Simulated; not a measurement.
# Calculated records

```xyz
3
Lattice="3.455 0.000 0.000 -1.728 2.992 0.000 0.000 0.000 21.330" Properties=species:S:1:pos:R:3 subject="1T-TaSe2 monolayer in a perpendicular field" method="plane-wave DFT, PBE-D3(BJ), built-in PAW (and 1 further level or step)" program="unnamed code" settings_of_one_run="cutoff 420 eV, 18×18×1 k-mesh, smearing width 0.02585 eV, 1 layers, stack 1T-TaSe2 monolayer, PAW set soft 2" cost="4 runs, 1.7 min in all on 2 threads of Arm Neoverse V2, shared host (the runs of this entry)" notes="The program’s warnings: xc potential rough in thin density. The first relaxation ran with spin and lost its moment, and the later runs have none; other magnetic states were not tried. Spin-orbit coupling is left out, which matters for the bands of elements this heavy." gap_without_field="none" work_function_upper_face="4.64 eV" equivalent_conductor_thickness_atoms_held="5.52 Å"
Se    1.728    0.997    9.000
Ta    0.000    0.000   10.665
Se    0.000    1.995   12.330
```

[Logs are printed without paths, hosts, clocks, repeated set-up lines and the standing remarks that a program may print on its own settings, such as how far it seeks lower states.]

[Hosts, paths, dates, database ids (printed as entryN), source tags and the programs' standing remarks are cut or masked in the printed files.]

[Maps of the electrostatic potential energy from the program leave out the sawtooth potential of an applied field or a dipole correction, so their vacuum need not be flat; planar profiles and work functions include it.]
